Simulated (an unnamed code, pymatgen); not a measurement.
**Powder indexing, worked**

A single-phase powder gives the lines below with neutrons of λ = 1.1545 Å. It contains Pb, Ti, Sc and Si. Its calculated density is 5.07 g/cm³.

The pattern is calculated, not measured: kinematic powder neutron diffraction, constant wavelength, bound coherent scattering lengths of natural elements, Lorentz factor 1/(sin² θ cos θ), nuclear scattering alone (pymatgen; no thermal factor). Listed are the 25 strongest lines between 0° and 50°, the first 20.

```csv
2θ (°),I
10.424,65.7
16.009,38.6
20.936,18.4
21.458,15.7
21.843,40.1
23.910,100.0
30.155,67.2
30.437,6.0
30.529,46.1
31.630,15.3
32.342,29.0
34.655,17.5
37.311,24.6
37.854,28.4
38.543,25.9
40.257,11.2
42.615,5.3
43.651,6.3
43.718,24.0
44.534,33.0
```

Find the lattice, the cell and the symmetry.

A cell with tetragonal axes accounts for every line: 1/d² = (h² + k²)/a² + l²/c². Least squares over the listed lines gives 1/a² = 0.052003 and 1/c² = 0.006192 Å⁻².

| 2θ (°) | 1/d² obs | hkl | 1/d² calc |
| --- | --- | --- | --- |
| 10.424 | 0.02476 | 002 | 0.02477 |
| 16.009 | 0.05819 | 101 | 0.05819 |
| 20.936 | 0.09906 | 004 | 0.09906 |
| 21.458 | 0.10401 | 110 | 0.10401 |
| 21.843 | 0.10773 | 103 | 0.10773 |
| 23.910 | 0.12877 | 112 | 0.12877 |
| 30.155 | 0.20307 | 114 | 0.20307 |
| 30.437 | 0.20679 | 105 | 0.20679 |
| 30.529 | 0.20801 | 200 | 0.20801 |
| 31.630 | 0.22290 | 006 | 0.22290 |
| 32.342 | 0.23278 | 202 | 0.23278 |
| 34.655 | 0.26621 | 211 | 0.26621 |
| 37.311 | 0.30707 | 204 | 0.30708 |
| 37.854 | 0.31574 | 213 | 0.31574 |
| 38.543 | 0.32690 | 116 | 0.32690 |
| 40.257 | 0.35539 | 107 | 0.35539 |
| 42.615 | 0.39626 | 008 | 0.39626 |
| 43.651 | 0.41481 | 215 | 0.41480 |
| 43.718 | 0.41602 | 220 | 0.41602 |
| 44.534 | 0.43090 | 206 | 0.43091 |

Cell: a = 4.3852 Å, c = 12.7087 Å; volume 244.4 Å³.

All indices obey h+k+l=2n, so the lattice is body-centred (I). The space group sets no further condition on zones or rows. Absences alone leave I4, I-4, I4/m, I422, I4mm, I-4m2, I-42m and I4/mmm; intensities must choose among them.

The cell's mass is ρV/1.6605 = 746 u, which 2 × Sc2TiSiPb (373.06 u each) matches.

The structure behind the pattern is Sc2TiSiPb in I4mm (no. 107):

| site | atom | x | y | z |
| --- | --- | --- | --- | --- |
| 2a | Pb | 0 | 0 | 0.0646 |
| 2a | Ti | 1/2 | 1/2 | 0.0667 |
| 4b | Sc | 1/2 | 0 | 0.2519 |
| 2a | Si | 0 | 0 | 0.3725 |

A made-up structure: cell and coordinates come from a r2SCAN relaxation of a made-up starting structure.

Measured cost of the runs behind these results (Sc2TiSiPb), all on 4 threads of Arm Neoverse V2, shared host:

| program | run | level | atoms | k-mesh | cutoff | wall time |
| --- | --- | --- | --- | --- | --- | --- |
| pymatgen | neutron powder pattern | – | – | – | – | 1.1 s |
| unnamed code | cell relaxation | r2SCAN | 5 | 8×8×8 | 500 eV | 2.5 min |

[Logs are printed without paths, hosts, clocks, repeated set-up lines and the standing remarks that a program may print on its own settings, such as how far it seeks lower states.]

[A formula made up here can match a known compound.]
